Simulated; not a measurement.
### How Fe(100) screens a field

The cell holds 9 atoms: 9 Fe. Its edges and angles: a = 2.870 Å, b = 2.870 Å, c = 29.480 Å, α = 90.0°, β = 90.0°, γ = 90.0°. Vacuum lies along c.

```yaml
method: plane-wave DFT, PBE, built-in PAW (and 1 further level or step)
program: unnamed code
settings_of_one_run: cutoff 420 eV, 18×18×1 k-mesh, Fermi-Dirac occupations, smearing width 0.1 eV, collinear spin, metal Fe, face 100, 9 layers, starting moments 2.5 2.5 2.5 2.5 2.5 2.5 2.5 2.5 2.5 μB
cost: 10 runs, 49 min in all on 4 threads of Arm Neoverse N1, shared host (the runs of this entry)
notes: The run is spin-polarised, with a total moment of 22.42 μB a cell (absolute 23.53). The program’s warnings: xc potential rough in thin density. The atoms are held at bulk positions with the tabulated experimental lattice constant.
work_function: 3.87 eV
image_plane_upper_face: 1.73 Å
induced_electrons_on_the_upper_face_over_eps_0e: -1.00
equivalent_conductor_thickness_p_eps_0ae: 15.0 Å
inner_field_over_outer_field: -9.5e-4
```

The induced charge has its centre 1.73 Å outside the outermost atoms; this is the plane from which a capacitor's gap or an image potential counts. The equivalent conductor thickness exceeds the distance between the outer atoms by 3.51 Å, about the sum of the two image-plane distances.

[Logs are printed without paths, hosts, clocks, repeated set-up lines and the standing remarks that a program may print on its own settings, such as how far it seeks lower states.]

[Hosts, paths, dates, database ids (printed as entryN), source tags and the programs' standing remarks are cut or masked in the printed files.]

[Maps of the electrostatic potential energy from the program leave out the sawtooth potential of an applied field or a dipole correction, so their vacuum need not be flat; planar profiles and work functions include it.]
